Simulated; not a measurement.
**BaLiGe (built on the sites of a database entry of BaLiSi): from the cell to its phonons**

Wanted: phonon frequencies of BaLiGe (built on the sites of a database entry of BaLiSi) and what follows from them.

Program: an electronic-structure code. Level of theory: DFT PBE+D4, scalar-relativistic, plane waves, PAW. Results are calculated unless marked as measured.

The structure was built from a prototype and need not be the compound's stable phase.

## 1. The starting structure

The structure is hexagonal, space group P-6m2 (No. 187). Conventional cell: a = 5.001 Å, b = 5.001 Å, c = 3.948 Å, α = 90.00°, β = 90.00°, γ = 120.00°. Ba has 6 Ge at 3.50 Å and 6 Li at 3.50 Å nearest. Nearest to Li lie 3 Ge at 2.89 Å and 6 Ba at 3.50 Å. Nearest to Ge lie 3 Li at 2.89 Å and 6 Ba at 3.50 Å. Farther neighbours are not listed.

## 2. Bringing the structure to rest

Harmonic phonons are second derivatives at a point where the forces vanish, and they are wanted at zero stress, so atoms and cell are relaxed first.

input.yaml reads:

```yaml
crystal:
  lattice:
    - [5.00065, 0.0, 0.0]
    - [-2.50033, 4.33069, 0.0]
    - [0.0, 0.0, 3.94776]
  atoms:
    - { symbol: Ba, position: [0.66666667, 0.33333333, 0.0] }
    - { symbol: Li, position: [0.0, 0.0, 0.5] }
    - { symbol: Ge, position: [0.33333333, 0.66666667, 0.5] }
kpoints:
  mp_grid: { grid: [12, 12, 10] }
hamiltonian:
  xc: pbe
  dispersion: d4
scf:
  occupations: { method: gaussian, width: 0.1 }
output:
  forces: true
  stress: true
  eigenvalues: true
relax:
  adjacent_minimum: "off"
  f_tol: 0.005
  max_steps: 80
  cell: { stress_tol: 0.05 }
```

Command:

```
$ dft run input.yaml --threads 4 --pin off --max-ram 14336MiB --backend cpu --events-out ev --progress --plain --runs-dir out
```

Numbers of over 12 decimals in the logs are rounded to 6 here.

The log of the run:

```text
Engine: dft, x86_64-unknown-linux-gnu
Pseudopotentials: kind: paw
Pseudopotential: Ba, paw, valence charge 10, recommended cutoff 420 eV (normal), Ba.paw
Pseudopotential: Li, paw, valence charge 3, recommended cutoff 420 eV (normal), Li.paw
Pseudopotential: Ge, paw, valence charge 14, recommended cutoff 420 eV (normal), Ge.paw
Functional definition: PBE
  parameter kappa = 0.804
  parameter beta = 0.066725
  exchange = pbe_x(kappa = kappa, mu = beta*pi^2/3)
  correlation = pbe_c(beta = beta)
Crystal: 3 atoms, lattice volume = 85.494 Å³
Basis set: ecut = 420 eV, 1687 PW (Γ), exchange–correlation on 72×72×54 points (8 copies of the dense FFT grid, shifted against one another)
Bands: 18, of which v1, the nominal top of the filled ones, is band 14 counted from 1 (13 counted from 0)
Symmetry: 12 space group operations
Space group: P-6m2 (ITA 187), of the structure as read, at distance tolerance 4.4e-5 Å
k-points: 114 of 1440 (time reversal used)
Non-local potential: Ba, projectors of the file, l = 0: 3, l = 1: 2, l = 2: 2, l = 3: 2
Non-local potential: Li, projectors of the file, l = 0: 3, l = 1: 2, l = 2: 1
Non-local potential: Ge, projectors of the file, l = 0: 2, l = 1: 2, l = 2: 3, l = 3: 1
PAW form: soft (Blöchl's): semilocal exchange-correlation on the pseudo side does not see the compensation charge
PAW one-centre angular grid: Ba, 194 points (default); XC on 64 Gauss nodes
PAW one-centre angular grid: Li, 110 points (default); XC on 64 Gauss nodes
PAW one-centre angular grid: Ge, 590 points (default); XC on 64 Gauss nodes
Initial density: superposition of atomic densities (neutral atoms: chi_scale 0, normalization atom), corrected by the library's trained network
Initial wavefunctions: pseudopotential atomic-orbital guess
Functional: x = pbe(κ = 0.804, μ = 0.219515), c = pbe(β = 0.066725)
SCF iter   1: F=—  HF=-10450.803304 eV  |F-HF|=—  |Δ(HF+E_count)|=         —  Δρ=1.30e-3  dr2=3.52e-3  ethr=1.77e-3  ⟨swp⟩=9.4  Hψ=12439  notcnv=0
preconditioner: auto → Kerker (q_TF=auto, 2.251 Å⁻¹)  [metal: Δε(μ)=0.035 eV  Ē_g=10.105 eV  σ=0.100 eV  W_gap=0.19  n_scr=20 (ndim 8)  ℏωp=14.5 eV  f_vac=0.000  D(μ)=0.73/eV (n_scr^D=0)]
SCF iter   2: F=—  HF=-10450.803015 eV  |F-HF|=—  |Δ(HF+E_count)|=   2.89e-4  Δρ=9.00e-4  dr2=1.87e-3  ethr=1.30e-5  ⟨swp⟩=1.5  Hψ=3234  notcnv=0
SCF iter   3: F=—  HF=-10450.802644 eV  |F-HF|=—  |Δ(HF+E_count)|=   3.70e-4  Δρ=2.05e-4  dr2=8.25e-5  ethr=6.92e-6  ⟨swp⟩=2.0  Hψ=2432  notcnv=0  defer=2
SCF iter   4: F=—  HF=-10450.802612 eV  |F-HF|=—  |Δ(HF+E_count)|=   3.16e-5  Δρ=1.18e-4  dr2=1.26e-5  ethr=3.06e-7  ⟨swp⟩=2.0  Hψ=3432  notcnv=0  defer=2
SCF iter   5: F=—  HF=-10450.802612 eV  |F-HF|=—  |Δ(HF+E_count)|=   7.13e-8  Δρ=2.97e-5  dr2=1.56e-6  ethr=4.68e-8  ⟨swp⟩=2.1  Hψ=3075  notcnv=0  defer=2
SCF iter   6: F=—  HF=-10450.802612 eV  |F-HF|=—  |Δ(HF+E_count)|=   1.01e-7  Δρ=1.10e-5  dr2=1.46e-7  ethr=5.76e-9  ⟨swp⟩=2.7  Hψ=3093  notcnv=0  defer=2
SCF iter   7: F=-10450.802612 eV  HF=-10450.802612 eV  |F-HF|=2.25e-9  |Δ(HF+E_count)|=   6.04e-8  Δρ=2.60e-6  dr2=8.50e-9  ethr=3.70e-10  ⟨swp⟩=6.4  Hψ=10001  notcnv=0
SCF 1 converged in 7 iterations: F = -10450.802612 eV  dr2 = 8.50e-9
  greatest PAW one-centre occupation: 1.000 electrons in one spin orbital (limit 2), on the Li atom at site 1 (counted from 0), in its partial waves of l = 0
relax step   1: F+E_penalty+E_count = -10450.80261229 eV  Δ(F+E_penalty+E_count) = +0.000e0 eV  max|allowed force component| = 1.326e-16 eV/Å  Δτ_max = 0.0000 Å  P = -0.964 GPa  Ω = 85.494 Å³  (7 SCF iters, dr2 threshold 1.00e-7 eV, accepted)
Crystal: 3 atoms, lattice volume = 82.599 Å³
Basis set: ecut = 420 eV, 1663 PW (Γ), exchange–correlation on 72×72×54 points (8 copies of the dense FFT grid, shifted against one another)
Initial density: handed on by an earlier stage of this run
Initial wavefunctions: those handed on with the density
iter 1 solved again at ethr=6.41e-6 eV; its pass at ethr=3.10e-3 eV (dr2=1.73e-3 eV) is discarded
SCF iter   1: F=—  HF=-10450.812010 eV  |F-HF|=—  |Δ(HF+E_count)|=         —  Δρ=1.07e-3  dr2=1.76e-3  ethr=6.41e-6  ⟨swp⟩=1.7  Hψ=13568  notcnv=0
preconditioner: auto → Kerker (q_TF=auto, 2.264 Å⁻¹)  [metal: Δε(μ)=0.018 eV  Ē_g=10.148 eV  σ=0.100 eV  W_gap=0.10  n_scr=20 (ndim 8)  ℏωp=14.7 eV  f_vac=0.000  D(μ)=0.77/eV (n_scr^D=0)]
SCF iter   2: F=—  HF=-10450.811650 eV  |F-HF|=—  |Δ(HF+E_count)|=   3.60e-4  Δρ=6.47e-4  dr2=6.12e-4  ethr=6.41e-6  ⟨swp⟩=2.3  Hψ=3373  notcnv=0
SCF iter   3: F=—  HF=-10450.811549 eV  |F-HF|=—  |Δ(HF+E_count)|=   1.02e-4  Δρ=2.56e-4  dr2=8.64e-5  ethr=2.27e-6  ⟨swp⟩=2.0  Hψ=3347  notcnv=0
SCF iter   4: F=—  HF=-10450.811511 eV  |F-HF|=—  |Δ(HF+E_count)|=   3.73e-5  Δρ=1.00e-4  dr2=2.47e-5  ethr=3.20e-7  ⟨swp⟩=2.0  Hψ=3383  notcnv=0
SCF iter   5: F=—  HF=-10450.811511 eV  |F-HF|=—  |Δ(HF+E_count)|=   3.26e-7  Δρ=2.62e-5  dr2=1.27e-6  ethr=9.13e-8  ⟨swp⟩=2.0  Hψ=2477  notcnv=0
SCF iter   6: F=-10450.811511 eV  HF=-10450.811511 eV  |F-HF|=9.19e-10  |Δ(HF+E_count)|=   2.03e-7  Δρ=7.32e-6  dr2=9.79e-8  ethr=1.11e-9  ⟨swp⟩=6.5  Hψ=10500  notcnv=0
SCF 2 converged in 6 iterations: F = -10450.811511 eV  dr2 = 9.79e-8
relax step   2: F+E_penalty+E_count = -10450.81151111 eV  Δ(F+E_penalty+E_count) = -8.899e-3 eV  max|allowed force component| = 8.404e-17 eV/Å  Δτ_max = 0.0000 Å  P = +0.028 GPa  Ω = 82.599 Å³  energy of the carried Pulay correction = +1.285e-4 eV  (6 SCF iters, dr2 threshold 3.00e-7 eV, accepted)
Crystal: 3 atoms, lattice volume = 82.620 Å³
iter 1 solved again at ethr=2.77e-8 eV; its pass at ethr=3.10e-3 eV (dr2=7.48e-6 eV) is discarded
SCF iter   1: F=—  HF=-10450.811748 eV  |F-HF|=—  |Δ(HF+E_count)|=         —  Δρ=9.83e-5  dr2=8.18e-6  ethr=2.77e-8  ⟨swp⟩=3.0  Hψ=14484  notcnv=0
preconditioner: auto → Kerker (q_TF=auto, 2.264 Å⁻¹)  [metal: Δε(μ)=0.028 eV  Ē_g=10.156 eV  σ=0.100 eV  W_gap=0.15  n_scr=20 (ndim 8)  ℏωp=14.7 eV  f_vac=0.000  D(μ)=0.76/eV (n_scr^D=0)]
SCF iter   2: F=—  HF=-10450.811737 eV  |F-HF|=—  |Δ(HF+E_count)|=   1.10e-5  Δρ=6.14e-5  dr2=3.43e-6  ethr=2.77e-8  ⟨swp⟩=1.0  Hψ=2052  notcnv=0
SCF iter   3: F=—  HF=-10450.811737 eV  |F-HF|=—  |Δ(HF+E_count)|=   1.78e-7  Δρ=1.25e-5  dr2=1.56e-7  ethr=1.27e-8  ⟨swp⟩=2.6  Hψ=3275  notcnv=0
SCF iter   4: F=—  HF=-10450.811737 eV  |F-HF|=—  |Δ(HF+E_count)|=   5.99e-8  Δρ=6.74e-6  dr2=7.10e-8  ethr=1.26e-10  ⟨swp⟩=5.4  Hψ=9184  notcnv=0
SCF iter   5: F=-10450.811737 eV  HF=-10450.811737 eV  |F-HF|=7.08e-10  |Δ(HF+E_count)|=  2.96e-10  Δρ=1.93e-6  dr2=6.51e-9  ethr=1.26e-10  ⟨swp⟩=4.3  Hψ=7710  notcnv=0
SCF 3 converged in 5 iterations: F = -10450.811737 eV  dr2 = 6.51e-9
relax step   3: F+E_penalty+E_count = -10450.81173706 eV  Δ(F+E_penalty+E_count) = -2.260e-4 eV  max|allowed force component| = 9.098e-17 eV/Å  Δτ_max = 0.0000 Å  P = -0.012 GPa  Ω = 82.620 Å³  energy of the carried Pulay correction = +1.274e-4 eV  (5 SCF iters, dr2 threshold 3.40e-8 eV, accepted)
[...]
relax step   4: F+E_penalty+E_count = -10450.81187140 eV  Δ(F+E_penalty+E_count) = -1.343e-4 eV  max|allowed force component| = 1.511e-16 eV/Å  Δτ_max = 0.0000 Å  P = -0.008 GPa  Ω = 82.499 Å³  energy of the carried Pulay correction = +1.326e-4 eV  (5 SCF iters, dr2 threshold 2.17e-8 eV, accepted)
Initial wavefunctions: pseudopotential atomic-orbital guess (no wavefunctions were taken with the density)
iter 1 solved again at ethr=1.86e-7 eV; its pass at ethr=3.10e-3 eV (dr2=5.01e-5 eV) is discarded
SCF iter   1: F=—  HF=-10450.811749 eV  |F-HF|=—  |Δ(HF+E_count)|=         —  Δρ=1.08e-5  dr2=2.54e-8  ethr=1.86e-7  ⟨swp⟩=3.1  Hψ=18156  notcnv=0
eigensolver tolerance schedule: the retry pair's looser diagonalisation over-reported the residual by 1973.89 of it (diagonalisation noise at 0.13 of the residual, at the tolerance the schedule requests for it); recorded, not acted on — ethr = c·dr2/N_el stays at c = 1.0e-1
SCF iter   2: F=—  HF=-10450.811738 eV  |F-HF|=—  |Δ(HF+E_count)|=   1.06e-5  Δρ=9.48e-6  dr2=3.98e-8  ethr=9.40e-11  ⟨swp⟩=3.0  Hψ=4030  notcnv=0
SCF iter   3: F=—  HF=-10450.811738 eV  |F-HF|=—  |Δ(HF+E_count)|=   2.35e-8  Δρ=3.82e-6  dr2=7.30e-9  ethr=9.40e-11  ⟨swp⟩=2.1  Hψ=3123  notcnv=0
SCF iter   4: F=—  HF=-10450.811738 eV  |F-HF|=—  |Δ(HF+E_count)|=   1.20e-9  Δρ=6.23e-7  dr2=4.91e-10  ethr=2.70e-11  ⟨swp⟩=2.0  Hψ=3362  notcnv=0
SCF iter   5: F=—  HF=-10450.811738 eV  |F-HF|=—  |Δ(HF+E_count)|=  1.71e-10  Δρ=1.98e-7  dr2=5.15e-11  ethr=1.82e-12  ⟨swp⟩=2.0  Hψ=3415  notcnv=0
SCF iter   6: F=-10450.811738 eV  HF=-10450.811738 eV  |F-HF|=5.46e-12  |Δ(HF+E_count)|=  1.82e-12  Δρ=4.31e-8  dr2=2.52e-12  ethr=1.00e-12  ⟨swp⟩=6.0  Hψ=9109  notcnv=0
SCF 5 converged in 6 iterations: F = -10450.811738 eV  dr2 = 2.52e-12
relax step   5: F+E_penalty+E_count = -10450.81173835 eV  Δ(F+E_penalty+E_count) = +1.331e-4 eV  max|allowed force component| = 1.681e-16 eV/Å  Δτ_max = 0.0000 Å  P = -0.007 GPa  Ω = 82.499 Å³  stress off target by 2.57e-2 GPa  SCF on the basis re-selected at this cell (its energy is not comparable with the rows above)  (6 SCF iters)
basis re-selected at this cell: Δ(F+E_penalty+E_count) = +1.331e-4 eV, ΔP = +0.001 GPa vs the last step (what re-selecting the basis moved, of the pressure what is left beyond the Pulay correction that the steps carried, after the strain that the cell walked since its last selection, with what the two solves' SCF thresholds leave and, on support functions, any second-order correction that the steps lacked; it is no m [...]
SCF converged after 6 iterations
Free energy (F): -10450.811738 eV
Harris-Foulkes:  -10450.811738 eV  (|F-HF|=5.46e-12)
Internal energy: -10450.808045 eV  (E = F + TS)
E sigma→0 (E₀):  -10450.809892 eV
Entropy (-TS):   -0.003694 eV (-1.231 meV/atom)
Fermi energy:    6.879093 eV
--- Per-component energies (eV) ---
  E_band       = -290.536855
  E_kinetic    = 301.647512
  E_local      = -3100.323040  (includes V_loc(G=0)·N_el)
  E_nonlocal   = 440.683003
  E_hartree    = 1320.157852
  E_xc         = -254.247721
  E_vxc        = -213.897785  (∫ρ·V_xc dr)
  E_paw        = -7265.380297  (= ΣΔE_a)
  E_vpaw       = -358.962622  (= ΣTr[D̂ρ^β])
  E_aug_tail   = 0.000338  (compensation charges beyond the density's cutoff)
  E_ewald      = -1892.894668
  E_disp       = -0.451025  (pairwise vdW)
  E_smearing   = -0.003694  (= −TS)
  E_closure    = -0.000000  (closes the sum)
  Σ components = -10450.811738   (vs F -10450.811738, Δ=0.00e0)
--- Forces (eV/Å), atoms counted from 1 ---
  atom   1  Ba     0.00000000    -0.00000000    -0.00000000
  atom   2  Li    -0.00000000     0.00000000     0.00000000
  atom   3  Ge     0.00000000    -0.00000000    -0.00000000
  max |Σ_I F_I| component: 5.55e-17 eV/Å
--- Stress (GPa, compression-positive) ---
        0.001778       0.000000      -0.000000
        0.000000       0.001778      -0.000000
       -0.000000      -0.000000      -0.025672
  P = ⅓ Tr σ = -0.0074 GPa (-0.074 kbar)
--- Band table (eV; the first three rows and the last of 114) ---
  k-point 0: bands = [... 10 lower, -0.7900, 6.1672, 6.1672, 7.9042, 8.2856, 9.0793, 10.8791, 10.8791]
  k-point 1: bands = [... 10 lower, -0.6862, 6.2409, 6.2409, 7.5471, 8.3269, 9.3447, 10.2098, 10.2098]
  k-point 2: bands = [... 10 lower, -0.4096, 6.4487, 6.4487, 6.5577, 8.9326, 9.3665, 9.3665, 9.8136]
  k-point 113: bands = [... 10 lower, 0.0578, 5.1638, 5.8488, 6.9744, 8.0119, 9.9289, 10.4806, 12.5172]
--- Relaxed structure (4 steps of the walk, 4 accepted, 1 SCFs on fresh bases) ---
  F+E_penalty+E_count = -10450.81173835 eV   max|allowed force component| = 1.681e-16 eV/Å   (the final SCF, on the basis selected at the relaxed cell)
  cell:  # Å, volume = 82.4991 Å³
    - [4.949251, 2.85707973817384e-6, -2.327928077599189e-18]
    - [-2.474628, 4.286175, 1.1639652026123315e-18]
    - [-1.837781344248207e-18, 0, 3.889018]
  atoms:
    - { symbol: Ba, position: [0.666667, 0.333333, 0] }
    - { symbol: Li, position: [0, 0, 0.500000] }
    - { symbol: Ge, position: [0.333333, 0.666667, 0.500000] }
```

Elapsed: 19 s, on 4 threads of Intel Xeon Platinum 8488C (Sapphire Rapids), shared host; peak memory 0.62 GiB.

Relaxation path:

| step | energy less that of the first step (eV) | largest force component (eV/Å) | pressure (GPa) | volume (Å³) |
| --- | --- | --- | --- | --- |
| 1 | 0.0000 | 0.0000 | -0.96 | 85.49 |
| 2 | -0.0089 | 0.0000 | 0.03 | 82.60 |
| 3 | -0.0091 | 0.0000 | -0.01 | 82.62 |
| 4 | -0.0093 | 0.0000 | -0.01 | 82.50 |
| 5* | -0.0091 | 0.0000 | -0.01 | 82.50 |

Relaxation steps marked * repeat the geometry before them on a plane-wave basis chosen anew for their cell, so energy and pressure can jump there.

The run keeps the 12 symmetry operations that it works with, so distortions that break them were not tested.

| conventional cell, symmetrised | before | after | change |
| --- | --- | --- | --- |
| a (Å) | 5.001 | 4.949 | -1.0 % |
| b (Å) | 5.001 | 4.949 | -1.0 % |
| c (Å) | 3.948 | 3.889 | -1.5 % |
| volume (Å³/atom) | 28.50 | 27.50 | -3.5 % |

The relaxed structure:

```xyz
3
Lattice="4.9493 0.0000 0.0000 -2.4746 4.2862 0.0000 0.0000 0.0000 3.8890" Properties=species:S:1:pos:R:3 pbc="T T T"
Ba    2.4746    1.4287    0.0000
Li    0.0000    0.0000    1.9445
Ge    0.0000    2.8575    1.9445
```

This step gave:

| Item | Value |
| --- | --- |
| pressure | -0.007372 GPa |
| volume per atom | 27.50 Å³ |
| gap on the k-mesh | 0 eV |

In this step the volume went from 28.50 to 27.50 Å³/atom.

## 3. Tight relaxation

Phonons need a cell at rest on their own settings, so the relaxation is repeated with tight tolerances on forces and stress on the k mesh and occupations of the first response run.

input.yaml reads:

```yaml
crystal:
  lattice:
    - [4.9492506239, 2.8571e-06, 0.0]
    - [-2.4746277863, 4.2861753415, 0.0]
    - [0.0, 0.0, 3.8890176577]
  atoms:
    - { symbol: Ba, position: [0.6666666667, 0.3333333333, 0.0] }
    - { symbol: Li, position: [0.0, 0.0, 0.5] }
    - { symbol: Ge, position: [0.3333333333, 0.6666666667, 0.5] }
kpoints:
  mp_grid: { grid: [12, 12, 12] }
hamiltonian:
  xc: pbe
  dispersion: d4
scf:
  occupations: { method: methfessel_paxton, width: 0.2 }
output:
  forces: true
  stress: true
  eigenvalues: true
relax:
  adjacent_minimum: "off"
  f_tol: 0.001
  max_steps: 60
  cell: { stress_tol: 0.01 }
```

The log of the run:

```text
[...]
Crystal: 3 atoms, lattice volume = 82.499 Å³
Basis set: ecut = 420 eV, 1639 PW (Γ), exchange–correlation on 72×72×54 points (8 copies of the dense FFT grid, shifted against one another)
Bands: 18, of which v1, the nominal top of the filled ones, is band 14 counted from 1 (13 counted from 0)
Symmetry: 12 space group operations
[...]
--- Relaxed structure (4 steps of the walk, 4 accepted, 1 SCFs on fresh bases) ---
[...]
cell:  # Å, volume = 82.4576 Å³
    - [4.945082, 2.8547100820788205e-6, 0.0]
    - [-2.472543, 4.282565, 0.0]
    - [0.0, 0.0, 3.893617]
  atoms:
    - { symbol: Ba, position: [0.666667, 0.333333, 0.0] }
    - { symbol: Li, position: [0, 0, 0.500000] }
    - { symbol: Ge, position: [0.333333, 0.666667, 0.500000] }
[key lines of the parts left out:]
SCF converged after 6 iterations
Free energy (F): -10450.802263 eV
Fermi energy:    6.851026 eV
P = ⅓ Tr σ = 0.0000 GPa (0.000 kbar)
```

Wall time 25 s (4 threads); peak memory 0.66 GiB.

The steps of the relaxation:

| step | energy less that of the first step (eV) | largest force component (eV/Å) | pressure (GPa) | volume (Å³) |
| --- | --- | --- | --- | --- |
| 1 | 0.0000 | 0.0000 | -0.03 | 82.50 |
| 2 | 0.0000 | 0.0000 | 0.01 | 82.41 |
| 3 | 0.0000 | 0.0000 | 0.01 | 82.43 |
| 4 | 0.0000 | 0.0000 | 0.00 | 82.46 |
| 5* | 0.0000 | 0.0000 | 0.00 | 82.46 |

Relaxation steps marked * repeat the geometry before them on a plane-wave basis chosen anew for their cell, so energy and pressure can jump there.

Forces are held to the 12 operations that the run works with; a distortion that breaks them can't arise in this run.

| conventional cell, symmetrised | before | after | change |
| --- | --- | --- | --- |
| a (Å) | 4.949 | 4.945 | -0.1 % |
| b (Å) | 4.949 | 4.945 | -0.1 % |
| c (Å) | 3.889 | 3.894 | +0.1 % |
| volume (Å³/atom) | 27.50 | 27.49 | -0.1 % |

Final coordinates:

```xyz
3
Lattice="4.9451 0.0000 0.0000 -2.4725 4.2826 0.0000 0.0000 0.0000 3.8936" Properties=species:S:1:pos:R:3 pbc="T T T"
Ba    2.4725    1.4275    0.0000
Li    0.0000    0.0000    1.9468
Ge    0.0000    2.8550    1.9468
```

Numbers from this step:

| Property | Result |
| --- | --- |
| pressure | 4.54e-5 GPa |
| volume per atom | 27.49 Å³ |

The forces vanish by symmetry and the pressure is 0.000 GPa, within the tolerances set. The cell now holds 27.49 Å³/atom.

(Continued in part 2 of 3.)

[Logs are printed without paths, hosts, clocks, repeated set-up lines and the standing remarks that a program may print on its own settings, such as how far it seeks lower states.]

[Hosts, paths, dates, database ids (printed as entryN), source tags and the programs' standing remarks are cut or masked in the printed files.]
